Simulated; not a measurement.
# ZrS2 on WS2: bands of a van der Waals stack, part 4 of 4

Aim: the bands of ZrS2 on WS2, sorted by sheet, and how their edges line up. Spin–orbit coupling is left out of the bands unless a step names it.

DFT, PBEsol, plane-wave PAW, default files, scalar-relativistic.

So far, gap on the k-mesh (eV): step 2 (relaxing the atoms) 0.441; step 3 (unfolding onto the small cell) 0.441.

**5. Without the dipole correction**

Leaving out the dipole correction shows the spurious field between unlike faces.

input.yaml reads:

```yaml
crystal:
  lattice:
    - [6.3016713852, 0.0, 0.0]
    - [-3.1508356926, 5.4574075059, 0.0]
    - [0.0, 0.0, 23.195997001]
  atoms:
    - { symbol: S, position: [0.3354401407, 0.335023226, 0.6922012481] }
    - { symbol: S, position: [0.664976774, 0.0004169147, 0.6922012481] }
    - { symbol: S, position: [-0.0004169147, 0.6645598593, 0.6922012481] }
    - { symbol: Zr, position: [0.0, 0.0, 0.6314239486] }
    - { symbol: Zr, position: [0.3333333333, 0.6666666667, 0.6297142063] }
    - { symbol: Zr, position: [0.6666666667, 0.3333333333, 0.6290943305] }
    - { symbol: S, position: [0.330647574, 0.9995856777, 0.5681947682] }
    - { symbol: S, position: [0.6689381037, 0.669352426, 0.5681947682] }
    - { symbol: S, position: [0.0004143223, 0.3310618963, 0.5681947682] }
    - { symbol: S, position: [0.0001686146, 0.502164089, 0.4400415301] }
    - { symbol: S, position: [0.0, 0.0, 0.4405211741] }
    - { symbol: S, position: [0.497835911, 0.4980045256, 0.4400415301] }
    - { symbol: S, position: [0.5019954744, -0.0001686146, 0.4400415301] }
    - { symbol: W, position: [0.1654234128, 0.3330513752, 0.3729469004] }
    - { symbol: W, position: [0.1676279624, 0.8345765872, 0.3729469004] }
    - { symbol: W, position: [0.6666666667, 0.3333333333, 0.3729322401] }
    - { symbol: W, position: [0.6669486248, 0.8323720376, 0.3729469004] }
    - { symbol: S, position: [3.96915e-05, 0.5009612968, 0.3055808551] }
    - { symbol: S, position: [0.0, 0.0, 0.3055887787] }
    - { symbol: S, position: [0.4990387032, 0.4990783947, 0.3055808551] }
    - { symbol: S, position: [0.5009216053, -3.96915e-05, 0.3055808551] }
kpoints:
  mp_grid: { grid: [6, 6, 1] }
scf:
  occupations: { method: fermi_dirac, width: 0.02 }
  n_extra_bands: 23
hamiltonian:
  xc: pbesol
  pseudopotentials: { kind: paw }
output:
  forces: true
  write_potential: true
  volumetric_format: []
  dos:
    projected:
      site_lists:
        upper: [0, 1, 2, 3, 4, 5, 6, 7, 8]
        lower: [9, 10, 11, 12, 13, 14, 15, 16, 17, 18, 19, 20]
    de: 0.05
    e_range: [-30, 12]
    method: { smearing: { sigma: 0.12, scheme: gaussian } }
```

Run with:

```bash
> dft run input.yaml --threads 4 --pin off --max-ram 20480MiB --backend cpu --events-out ev --progress --plain --runs-dir out
```

Numbers of over 12 decimals in the logs are rounded to 6 here.

The log of the run:

```text
[...]
Crystal: 21 atoms, lattice volume = 797.729 Å³
Basis set: ecut = 420 eV, 15629 PW (Γ), exchange–correlation on 90×90×320 points (8 copies of the dense FFT grid, shifted against one another)
Bands: 111, of which v1, the nominal top of the filled ones, is band 88 counted from 1 (87 counted from 0)
Symmetry: 3 space group operations
[...]
k-points: 8 of 36 (time reversal used)
[...]
SCF iter   1: F=—  HF=-65825.610126 eV  |F-HF|=—  |Δ(HF+E_count)|=         —  Δρ=5.65e-3  dr2=7.99e-1  ethr=1.77e-3  ⟨swp⟩=8.1  Hψ=4001  notcnv=0  defer=7
[...]
SCF iter  12: F=-65825.487269 eV  HF=-65825.487269 eV  |F-HF|=5.53e-10  |Δ(HF+E_count)|=   3.99e-9  Δρ=5.64e-7  dr2=4.82e-9  ethr=5.68e-11  ⟨swp⟩=10.0  Hψ=5999  notcnv=0
SCF 1 converged in 12 iterations: F = -65825.487269 eV  dr2 = 4.82e-9
[...]
SCF converged after 12 iterations
Free energy (F): -65825.487269 eV
[...]
Internal energy: -65825.487268 eV  (E = F + TS)
E sigma→0 (E₀):  -65825.487269 eV
Entropy (-TS):   -0.000001 eV (-0.000 meV/atom)
Fermi energy:    2.368288 eV
[...]
--- Forces (eV/Å), atoms counted from 1 ---
  atom   1  S      0.00131953     0.00353607     0.06398334
  atom   2  S     -0.00372209    -0.00062529     0.06398334
  atom   3  S      0.00240256    -0.00291078     0.06398334
  atom   4  Zr     0.00000000    -0.00000000     0.09908532
  atom   5  Zr     0.00000000     0.00000000     0.09905454
  atom   6  Zr     0.00000000     0.00000000     0.09971530
  atom   7  S     -0.00321076    -0.00139662     0.04843299
  atom   8  S      0.00039588     0.00347891     0.04843299
  atom   9  S      0.00281489    -0.00208230     0.04843299
  atom  10  S     -0.00064133     0.00152629    -0.01645974
  atom  11  S      0.00000000     0.00000000    -0.01947193
  atom  12  S     -0.00100114    -0.00131855    -0.01645974
  atom  13  S      0.00164247    -0.00020774    -0.01645974
  atom  14  W     -0.00007725    -0.00016394    -0.07472572
  atom  15  W     -0.00010335     0.00014887    -0.07472572
  atom  16  W     -0.00000000    -0.00000000    -0.07301195
  atom  17  W      0.00018060     0.00001507    -0.07472572
  atom  18  S      0.00013461     0.00018802    -0.06757948
  atom  19  S     -0.00000000     0.00000000    -0.06635676
  atom  20  S     -0.00023013     0.00002257    -0.06757948
  atom  21  S      0.00009552    -0.00021058    -0.06757948
  max |Σ_I F_I| component: 3.13e-5 eV/Å
--- Band table (eV; the first three rows and the last of 8) ---
  k-point 0: bands = [... 84 lower, 1.1244, 1.5127, 1.5127, 2.1617, 3.1555, 3.1555, 3.8846, 3.9017, ... 19 higher]
  k-point 1: bands = [... 84 lower, 1.2079, 1.3484, 1.3573, 2.0906, 3.3354, 3.3980, 3.6064, 3.8131, ... 19 higher]
  k-point 2: bands = [... 84 lower, 1.2056, 1.4233, 1.4339, 1.7732, 2.9904, 3.5493, 3.6417, 3.6917, ... 19 higher]
  k-point 7: bands = [... 84 lower, 1.1637, 1.1808, 1.1812, 2.0381, 2.7674, 2.7730, 2.7803, 3.9347, ... 19 higher]
```

Wall time 41 s (4 threads of Arm Neoverse V1, shared host); peak memory 2.1 GiB.

Residual by cycle:

cycle, log10 residual and a bar from the least value:
```
        1       -0.1 ##############################
        2       -0.9 ###########################
        3       -1.6 #########################
        4       -2.3 ######################
        5       -3.2 ###################
        6       -4.0 ################
        7       -4.8 #############
        8       -5.2 ###########
        9       -6.2 ########
       10       -7.0 #####
       11       -7.0 #####
       12       -8.3
```

The run finished; it serves as a test, and its numbers are not taken as the result.

**6. Another try**

In this try the input is made faulty on purpose, to show what that does.

This step: DFT, PBEsol, plane-wave PAW, default files, scalar-relativistic; changed: crystal.atoms[0].spin = 2.0, scf.max_iter = 75.

Edit input.yaml of step 5 so:

```diff
@@ -6,3 +6,3 @@
   atoms:
-    - { symbol: S, position: [0.3354401407, 0.335023226, 0.6922012481] }
+    - { symbol: S, position: [0.3354401407, 0.335023226, 0.6922012481], spin: 2.0 }
     - { symbol: S, position: [0.664976774, 0.0004169147, 0.6922012481] }
@@ -32,2 +32,3 @@
   n_extra_bands: 23
+  max_iter: 75
 hamiltonian:
@@ -47 +48,4 @@
     method: { smearing: { sigma: 0.12, scheme: gaussian } }
+efield:
+  axis: 3
+  dipole_correction: true
```

The log of the run:

```text
Error: inconsistent input (magnetization.spin_polarized): false but per-atom `spin:`, `per_species`, `initial_magnetization`, `magnetic_field`, or `spin_locking` is set
```

Elapsed: 0.03 s, on 4 threads; peak memory 0.032 GiB.

The run ended with an error.

The program's message: “Error: inconsistent input (magnetization.spin_polarized): false but per-atom `spin:`, `per_species`, `initial_magnetization`, `magnetic_field`, or `spin_locking` is set”

The change that led to it: crystal.atoms[0].spin = 2.0.

**7. Results**

```json
{
  "least gap of the main run, on its meshes and path": "0.44 eV",
  "ionisation potential, upper and lower face": "5.80 and 5.63 eV",
  "strongest listed peak within 13 eV of the zero, at 1486.7 eV": "12.3 eV binding, mostly S 3s",
  "strongest listed peak within 13 eV of the zero, at 21.2 eV": "3.0 eV binding, led by Zr 4d",
  "W 5d centre of the filled part": "-3.97 eV (5.0 states an atom)"
}
```

**Reading.** ZrS2 on WS2 has a gap of 0.44 eV. At 21.2 eV the valence spectrum has its highest listed peak within 10.6 eV at 3.0 eV (mixed, Zr 4d leading). At 1486.7 eV the valence spectrum has its highest listed peaks within 13 eV at 1.0 eV (W 5d), 3.0 eV (mixed, S 3p leading), 5.7 eV (W 5d) and 12.3 eV (S 3s), and the deeper Zr 4p line at 27.4 eV is higher still (without the spin–orbit splitting that a measurement shows). The shell named is the one with most of the intensity, cross sections included, not always the one with most states there. With unfolded onto the lower sheet's zone, the ionisation potential stays within 0.02 eV. Spin–orbit coupling is left out, which matters for the heavy atoms here. Semilocal Kohn–Sham gaps are too small. Each sheet is strained by 0.23 % to share the cell, which shifts its band edges from those of the free sheet. Unfolded onto one sheet's zone, the other sheet's bands appear as copies of varying weight, since they don't share its period.

[Logs are printed without paths, hosts, clocks, repeated set-up lines and the standing remarks that a program may print on its own settings, such as how far it seeks lower states.]

[Hosts, paths, dates, database ids (printed as entryN), source tags and the programs' standing remarks are cut or masked in the printed files.]

[Maps of the electrostatic potential energy from the program leave out the sawtooth potential of an applied field or a dipole correction, so their vacuum need not be flat; work functions include it.]
